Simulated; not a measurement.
# Pd(111) / 6.0 Å vacuum / Pt(111) under bias, part 2 of 2

Aim: the current through Pd(111) / 6.0 Å vacuum / Pt(111) against voltage, with the density solved under bias.

unnamed code; plane-wave DFT, PBE, PAW files; density and current solved under bias between two reservoirs (Landauer), atoms on ideal sites; PAW set soft_1 (the session's first sound run).

So far. Step 2 (The bias sweep): The biased cycles converged, and the potential of a lead differs from one period to the next by at most 29 meV, within some hundredths of an eV as wanted.

## 4. The same junction, with changed settings: output.current_voltage.temperature = 1000.0

The run is repeated with changed settings as a check of sensitivity.

This step: plane-wave DFT, PBE, PAW files; density and current solved under bias between two reservoirs (Landauer), atoms on ideal sites; changed: output.current_voltage.temperature = 1000.0; PAW set soft_1.

Contents of input.yaml:

```yaml
crystal:
  lattice:
    - [2.7505039575, 0.0, 0.0]
    - [-1.3752519787, 2.3820063004, 0.0]
    - [0.0, 0.0, 65.4743699728]
  atoms:
    - { symbol: Pd, position: [0.0, 0.0, 0.1069120635] }
    - { symbol: Pd, position: [0.3333333333, 0.6666666667, 0.141212158] }
    - { symbol: Pd, position: [0.6666666667, 0.3333333333, 0.1755122525] }
    - { symbol: Pd, position: [0.0, 0.0, 0.209812347] }
    - { symbol: Pd, position: [0.3333333333, 0.6666666667, 0.2441124415] }
    - { symbol: Pd, position: [0.6666666667, 0.3333333333, 0.278412536] }
    - { symbol: Pd, position: [0.0, 0.0, 0.3127126305] }
    - { symbol: Pd, position: [0.3333333333, 0.6666666667, 0.347012725] }
    - { symbol: Pd, position: [0.6666666667, 0.3333333333, 0.3813128195] }
    - { symbol: Pd, position: [0.0, 0.0, 0.415612914] }
    - { symbol: Pd, position: [0.3333333333, 0.6666666667, 0.4499130085] }
    - { symbol: Pt, position: [0.0, 0.0, 0.54155192] }
    - { symbol: Pt, position: [0.3333333333, 0.6666666667, 0.5767055217] }
    - { symbol: Pt, position: [0.6666666667, 0.3333333333, 0.6118591233] }
    - { symbol: Pt, position: [0.0, 0.0, 0.647012725] }
    - { symbol: Pt, position: [0.3333333333, 0.6666666667, 0.6821663266] }
    - { symbol: Pt, position: [0.6666666667, 0.3333333333, 0.7173199283] }
    - { symbol: Pt, position: [0.0, 0.0, 0.7524735299] }
    - { symbol: Pt, position: [0.3333333333, 0.6666666667, 0.7876271316] }
    - { symbol: Pt, position: [0.6666666667, 0.3333333333, 0.8227807332] }
    - { symbol: Pt, position: [0.0, 0.0, 0.8579343349] }
    - { symbol: Pt, position: [0.3333333333, 0.6666666667, 0.8930879365] }
kpoints:
  mp_grid: { grid: [8, 8, 1] }
hamiltonian:
  xc: pbe
  pseudopotentials: { kind: paw, paw: { folder: soft_1 } }
scf:
  occupations: { method: fermi_dirac, width: 0.1 }
  max_iter: 80
output:
  current_voltage:
    leads: [[4, 5], [15, 16]]
    bias: [0.5, -0.5, 1.0, -1.0]
    kmesh: [18, 18]
    de: 0.036
    electrode_ends: [10, 11]
    temperature: 1000.0
  write_potential: true
  write_density: true
  volumetric_format: npy
```

Started as:

```bash
$ dft run input.yaml --threads 4 --pin off --max-ram 15360MiB --backend cpu --events-out ev --progress --plain --runs-dir out
```

Numbers of over 12 decimals in the logs are rounded to 6 here.

The program printed:

```text
[...]
Crystal: 22 atoms, lattice volume = 428.970 Å³
Basis set: ecut = 420 eV, 8373 PW (Γ)
Bands: 238, of which v1, the nominal top of the filled ones, is band 198 counted from 1 (197 counted from 0)
Symmetry: 6 space group operations
[...]
k-points: 10 of 64 (time reversal used)
[...]
SCF iter   1: F=—  HF=-214500.046439 eV  |F-HF|=—  |Δ(HF+E_count)|=         —  Δρ=1.72e-1  dr2=1.19e4  ethr=3.10e-3  ⟨swp⟩=6.2  Hψ=8818  notcnv=0  defer=42
[...]
SCF iter  15: F=-214471.656649 eV  HF=-214471.656649 eV  |F-HF|=7.67e-8  |Δ(HF+E_count)|=  8.73e-10  Δρ=8.02e-7  dr2=7.63e-8  ethr=2.53e-11  ⟨swp⟩=11.8  Hψ=8601  notcnv=0
SCF 1 converged in 15 iterations: F = -214471.656649 eV  dr2 = 7.63e-8
[...]
bias +0 V, iteration  1: dr2 1.97e-1 eV, mean Fermi level 15.2021 eV
bias +0 V, iteration  2: dr2 2.48e-2 eV, mean Fermi level 15.1998 eV
bias +0 V, iteration  3: dr2 9.88e-3 eV, mean Fermi level 15.2043 eV
bias +0 V, iteration  4: dr2 1.08e-3 eV, mean Fermi level 15.2024 eV
bias +0 V, iteration  5: dr2 5.74e-4 eV, mean Fermi level 15.2027 eV
bias +0 V, iteration  6: dr2 2.34e-5 eV, mean Fermi level 15.2027 eV
bias +0 V, iteration  7: dr2 1.05e-5 eV, mean Fermi level 15.2027 eV
bias +0 V, iteration  8: dr2 6.06e-7 eV, mean Fermi level 15.2026 eV
bias +0 V, iteration  9: dr2 4.07e-7 eV, mean Fermi level 15.2027 eV
bias +0 V, iteration 10: dr2 4.52e-7 eV, mean Fermi level 15.2027 eV
bias +0 V, iteration 11: dr2 8.36e-8 eV, mean Fermi level 15.2027 eV
bias +0.5 V, iteration  1: dr2 2.18e3 eV, mean Fermi level 15.2314 eV
bias +0.5 V, iteration  2: dr2 6.12e2 eV, mean Fermi level 15.1998 eV
bias +0.5 V, iteration  3: dr2 2.13e2 eV, mean Fermi level 15.2102 eV
bias +0.5 V, iteration  4: dr2 3.86e-1 eV, mean Fermi level 15.2090 eV
bias +0.5 V, iteration  5: dr2 3.80e-3 eV, mean Fermi level 15.2061 eV
bias +0.5 V, iteration  6: dr2 1.29e-2 eV, mean Fermi level 15.2049 eV
bias +0.5 V, iteration  7: dr2 1.97e-4 eV, mean Fermi level 15.2050 eV
bias +0.5 V, iteration  8: dr2 2.35e-4 eV, mean Fermi level 15.2049 eV
bias +0.5 V, iteration  9: dr2 2.01e-6 eV, mean Fermi level 15.2049 eV
bias +0.5 V, iteration 10: dr2 6.69e-7 eV, mean Fermi level 15.2049 eV
bias +0.5 V, iteration 11: dr2 4.90e-7 eV, mean Fermi level 15.2049 eV
bias +0.5 V, iteration 12: dr2 7.57e-8 eV, mean Fermi level 15.2049 eV
bias -0.5 V, iteration  1: dr2 1.49e-3 eV, mean Fermi level 15.2005 eV
bias -0.5 V, iteration  2: dr2 1.33e-4 eV, mean Fermi level 15.2006 eV
bias -0.5 V, iteration  3: dr2 1.43e-5 eV, mean Fermi level 15.2010 eV
bias -0.5 V, iteration  4: dr2 4.57e-6 eV, mean Fermi level 15.2010 eV
bias -0.5 V, iteration  5: dr2 4.88e-7 eV, mean Fermi level 15.2010 eV
bias -0.5 V, iteration  6: dr2 1.89e-7 eV, mean Fermi level 15.2010 eV
bias -0.5 V, iteration  7: dr2 3.67e-8 eV, mean Fermi level 15.2010 eV
bias +1 V, iteration  1: dr2 1.94e-3 eV, mean Fermi level 15.2060 eV
bias +1 V, iteration  2: dr2 3.14e-3 eV, mean Fermi level 15.2073 eV
bias +1 V, iteration  3: dr2 6.67e-4 eV, mean Fermi level 15.2072 eV
bias +1 V, iteration  4: dr2 5.12e-4 eV, mean Fermi level 15.2073 eV
bias +1 V, iteration  5: dr2 5.04e-5 eV, mean Fermi level 15.2074 eV
bias +1 V, iteration  6: dr2 7.29e-5 eV, mean Fermi level 15.2075 eV
bias +1 V, iteration  7: dr2 5.50e-6 eV, mean Fermi level 15.2075 eV
bias +1 V, iteration  8: dr2 7.23e-7 eV, mean Fermi level 15.2075 eV
bias +1 V, iteration  9: dr2 3.11e-7 eV, mean Fermi level 15.2075 eV
bias +1 V, iteration 10: dr2 3.16e-7 eV, mean Fermi level 15.2075 eV
[...]
bias -1 V, iteration  3: dr2 1.19e-3 eV, mean Fermi level 15.1974 eV
bias -1 V, iteration  4: dr2 1.19e-3 eV, mean Fermi level 15.1973 eV
bias -1 V, iteration  5: dr2 4.80e-5 eV, mean Fermi level 15.1972 eV
bias -1 V, iteration  6: dr2 1.30e-5 eV, mean Fermi level 15.1971 eV
bias -1 V, iteration  7: dr2 2.85e-4 eV, mean Fermi level 15.1974 eV
bias -1 V, iteration  8: dr2 8.81e-5 eV, mean Fermi level 15.1975 eV
bias -1 V, iteration  9: dr2 2.13e-5 eV, mean Fermi level 15.1974 eV
bias -1 V, iteration 10: dr2 3.14e-6 eV, mean Fermi level 15.1973 eV
bias -1 V, iteration 11: dr2 7.19e-7 eV, mean Fermi level 15.1973 eV
bias -1 V, iteration 12: dr2 8.13e-7 eV, mean Fermi level 15.1972 eV
bias -1 V, iteration 13: dr2 1.99e-7 eV, mean Fermi level 15.1972 eV
bias -1 V, iteration 14: dr2 2.74e-8 eV, mean Fermi level 15.1972 eV
transmission: 137 of 1369 steps passed
transmission: 274 of 1369 steps passed
[...]
transmission: 1369 of 1369 steps passed
[...]
SCF converged after 15 iterations
Free energy (F): -214471.656649 eV
[...]
Internal energy: -214470.321538 eV  (E = F + TS)
E sigma→0 (E₀):  -214470.989094 eV
Entropy (-TS):   -1.335111 eV (-60.687 meV/atom)
Fermi energy:    15.198573 eV
[...]
--- Band table (eV; the first three rows and the last of 10) ---
  k-point 0: bands = [... 194 lower, 14.2284, 14.2284, 14.3534, 14.3534, 14.4534, 14.4534, 14.5521, 14.6596, ... 36 higher]
  k-point 1: bands = [... 194 lower, 14.0975, 14.1222, 14.2171, 14.2636, 14.2676, 14.3730, 14.4752, 14.5654, ... 36 higher]
  k-point 2: bands = [... 194 lower, 14.2354, 14.3068, 14.4037, 14.4160, 14.5274, 14.6644, 14.6910, 14.7366, ... 36 higher]
  k-point 9: bands = [... 194 lower, 15.1375, 15.1516, 15.2182, 15.2339, 19.3237, 19.3261, 19.4954, 19.5184, ... 36 higher]
--- Current–voltage curve ---
[...]
electrodes : end at 29.46 and 35.46 Å
  density    : 263 bands, filled at a thermal energy of 1.000e-1 eV; current at 1000 K
[...]
+0.5     1.8398e-7           1.4793e-7            1.8403e-7      9.5254e-10     +0.499           5.47e-3           28.6   12
      -0.5    -1.7310e-7          -1.4542e-7           -1.7316e-7      1.9775e-10     -0.499          -5.69e-3           28.3   7
        +1     3.9029e-7           3.5818e-7            3.9037e-7      9.5322e-10     +0.998           1.14e-2           29.2   12
        -1    -4.3657e-7          -3.2784e-7           -4.3636e-7      8.4172e-11     -0.997          -1.14e-2           28.5   14
  At 0 V the conductance is 3.2202e-7 S, 4.9150e12 S/m².
```

The job ended after 17 min (4 threads of Arm Neoverse V2, shared host; peak memory 2.8 GiB; 58 min of CPU time).

This step gave:

```
conductance at 0 V                        : 4.91e12 S/m²
conductance at 0 V per cell               : 0.004156 G₀
current at 0.5 V                          : 1.84e-7 A
current at -0.5 V                         : -1.73e-7 A
current at 1 V                            : 3.90e-7 A
current at -1 V                           : -4.37e-7 A
I/V at the lowest positive bias, per cell : 0.004749 G₀
```

Cell area 6.552 Å². Current through one cell, I against bias:

| bias (V) | current through one cell, I (nA) |
| --- | --- |
| -1.000 | -437 |
| -0.500 | -173 |
| 0.000 | 0 |
| 0.500 | 184 |
| 1.000 | 390 |

Curves for up to five of the biases; the window between the two Fermi levels is ±V/2. Transmission per spin, zone mean against energy, zero at the mean Fermi level; read off at these points:

| energy (eV) | 0 V | 0.5 V | -0.5 V | 1 V | -1 V |
| --- | --- | --- | --- | --- | --- |
| -1.37 | - | - | - | 0.00697 | 0.00760 |
| -1.26 | - | - | - | 0.00428 | 0.00405 |
| -1.15 | - | - | - | 0.00342 | 0.00364 |
| -1.04 | - | 0.00571 | 0.0107 | 0.00306 | 0.00527 |
| -0.94 | - | 0.00475 | 0.00715 | 0.00492 | 0.0162 |
| -0.83 | 0.00766 | 0.00434 | 0.00547 | 0.00425 | 0.00714 |
| -0.79 | 0.00851 | 0.00501 | 0.00528 | 0.00388 | 0.00690 |
| -0.72 | 0.00675 | 0.00558 | 0.00623 | 0.00394 | 0.00588 |
| -0.61 | 0.00459 | 0.00541 | 0.00957 | 0.00379 | 0.00537 |
| -0.50 | 0.00600 | 0.00527 | 0.0110 | 0.00821 | 0.00448 |
| -0.47 | 0.00669 | 0.00515 | 0.00862 | 0.00481 | 0.00461 |
| -0.40 | 0.00611 | 0.00438 | 0.00604 | 0.00483 | 0.00569 |
| -0.29 | 0.00526 | 0.00390 | 0.00478 | 0.00480 | 0.00977 |
| -0.18 | 0.00461 | 0.00546 | 0.00430 | 0.00431 | 0.00569 |
| -0.07 | 0.00426 | 0.00474 | 0.00422 | 0.00400 | 0.00484 |
| 0.00 | 0.00374 | 0.00463 | 0.00426 | 0.00616 | 0.00501 |
| 0.07 | 0.00378 | 0.00450 | 0.00410 | 0.00672 | 0.00490 |
| 0.18 | 0.00400 | 0.00431 | 0.00442 | 0.00585 | 0.00503 |
| 0.29 | 0.00430 | 0.00453 | 0.00430 | 0.00558 | 0.00544 |
| 0.40 | 0.00471 | 0.00490 | 0.00472 | 0.00421 | 0.00535 |
| 0.50 | 0.00527 | 0.00526 | 0.00521 | 0.00427 | 0.00521 |
| 0.61 | 0.00595 | 0.00438 | 0.00575 | 0.00458 | 0.00582 |
| 0.72 | 0.00667 | 0.00482 | 0.00657 | 0.00505 | 0.00646 |
| 0.76 | 0.00686 | 0.00504 | 0.00686 | 0.00523 | 0.00676 |
| 0.83 | 0.00540 | 0.00545 | 0.00752 | 0.00563 | 0.00731 |
| 0.94 | - | 0.00610 | 0.00869 | 0.00635 | 0.00841 |
| 1.04 | - | 0.00688 | 0.00955 | 0.00740 | 0.00908 |
| 1.15 | - | - | - | 0.00631 | 0.00748 |
| 1.26 | - | - | - | 0.00720 | 0.00848 |
| 1.37 | - | - | - | 0.00839 | 0.00972 |

Table of open channels of the leads at 0 V, zone mean by energy, zero at the Fermi level:

| energy (eV) | channels left | channels right |
| --- | --- | --- |
| -0.864 | 1.83 | 1.61 |
| -0.792 | 1.94 | 1.52 |
| -0.756 | 1.81 | 1.48 |
| -0.684 | 1.78 | 1.48 |
| -0.612 | 1.72 | 1.61 |
| -0.576 | 1.70 | 1.65 |
| -0.504 | 1.87 | 1.72 |
| -0.432 | 1.96 | 1.79 |
| -0.396 | 1.94 | 1.74 |
| -0.324 | 1.91 | 1.73 |
| -0.252 | 2.13 | 1.90 |
| -0.216 | 2.02 | 1.97 |
| -0.144 | 1.83 | 1.82 |
| -0.072 | 1.59 | 1.78 |
| -0.036 | 1.43 | 1.67 |
| 0.000 | 1.30 | 1.68 |
| 0.036 | 1.02 | 1.59 |
| 0.072 | 1.04 | 1.52 |
| 0.144 | 0.910 | 1.30 |
| 0.216 | 0.651 | 1.08 |
| 0.252 | 0.605 | 1.08 |
| 0.324 | 0.522 | 1.01 |
| 0.396 | 0.559 | 0.935 |
| 0.432 | 0.577 | 0.75 |
| 0.504 | 0.540 | 0.75 |
| 0.576 | 0.540 | 0.583 |
| 0.612 | 0.577 | 0.583 |
| 0.684 | 0.577 | 0.583 |
| 0.756 | 0.577 | 0.620 |
| 0.792 | 0.577 | 0.620 |
| 0.864 | 0.577 | 0.639 |

Table of Hartree potential energy less that at 0 V, planar mean by z:

| z (Å) | 0.5 V (eV) | -0.5 V (eV) | 1 V (eV) | -1 V (eV) |
| --- | --- | --- | --- | --- |
| 0.0 | -0.00304 | -0.00416 | -0.00162 | -0.00444 |
| 2.5 | 0.113 | -0.120 | 0.229 | -0.234 |
| 5.0 | 0.225 | -0.229 | 0.452 | -0.454 |
| 7.5 | 0.252 | -0.251 | 0.504 | -0.505 |
| 10.0 | 0.252 | -0.251 | 0.505 | -0.505 |
| 12.5 | 0.252 | -0.251 | 0.504 | -0.505 |
| 15.0 | 0.252 | -0.251 | 0.504 | -0.505 |
| 17.5 | 0.251 | -0.251 | 0.503 | -0.505 |
| 20.0 | 0.251 | -0.251 | 0.503 | -0.505 |
| 22.5 | 0.252 | -0.251 | 0.505 | -0.504 |
| 25.0 | 0.252 | -0.251 | 0.505 | -0.505 |
| 27.5 | 0.252 | -0.252 | 0.505 | -0.505 |
| 30.0 | 0.253 | -0.253 | 0.506 | -0.506 |
| 32.5 | 0.00576 | 0.00338 | -0.00225 | 0.0274 |
| 35.0 | -0.243 | 0.247 | -0.492 | 0.493 |
| 37.5 | -0.247 | 0.248 | -0.495 | 0.495 |
| 40.0 | -0.248 | 0.249 | -0.495 | 0.495 |
| 42.5 | -0.247 | 0.248 | -0.495 | 0.494 |
| 45.0 | -0.248 | 0.248 | -0.495 | 0.493 |
| 47.5 | -0.248 | 0.248 | -0.495 | 0.493 |
| 50.0 | -0.247 | 0.248 | -0.494 | 0.494 |
| 52.5 | -0.248 | 0.248 | -0.495 | 0.494 |
| 55.0 | -0.247 | 0.248 | -0.495 | 0.495 |
| 57.5 | -0.247 | 0.248 | -0.494 | 0.494 |
| 60.0 | -0.242 | 0.239 | -0.480 | 0.477 |
| 62.5 | -0.141 | 0.134 | -0.275 | 0.269 |
| 65.0 | -0.0251 | 0.0179 | -0.0454 | 0.0392 |

With the changed settings the conductance at 0 V moves by 9.7 % from the earlier run's 4.5e12 S/m².

## 5. Results

| Item | Value |
| --- | --- |
| conductance at 0 V | 4.5e12 S/m² |
| current density at -1 V | -6.68e12 A/m² |
| current density at -0.5 V | -2.52e12 A/m² |
| current density at 0.5 V | 2.83e12 A/m² |
| current density at 1 V | 5.99e12 A/m² |
| voltage drop at 1 V | 0.998 V |

In words: The junction passes 6.0e12 A/m² at 1 V and has a conductance of 4.5e12 S/m² at 0 V. With 0.0038 G0 per surface cell the junction is in the tunnelling regime. 99.8 % of the bias falls between the cuts in the two leads at 1 V, the rest at the reservoirs. From 0.5 to 1 V in size, I/V changes by a factor of 1.1 on the positive branch (near linear) and 1.3 on the negative one (superlinear). The conductance at 0 V is 0.79 times I/V at 0.5 V: the 0 V transmission averaged over ±0.25 eV is 0.0042; the step from there to 0.0048 is the change of the transmission under bias. At ±1 V the two directions differ by 12 % (12 % on the half mesh), too little to show a rectification. On every other k-point the current differs by up to 27 % (at -1 V), so the mesh isn't converged. Spin-orbit coupling is left out, which matters for Pt. Pt(111) is compressed by 0.82 % in plane to fit Pd(111), at its own atomic volume.

[Logs are printed without paths, hosts, clocks, repeated set-up lines and the standing remarks that a program may print on its own settings, such as how far it seeks lower states.]

[Hosts, paths, dates, database ids (printed as entryN), source tags and the programs' standing remarks are cut or masked in the printed files.]
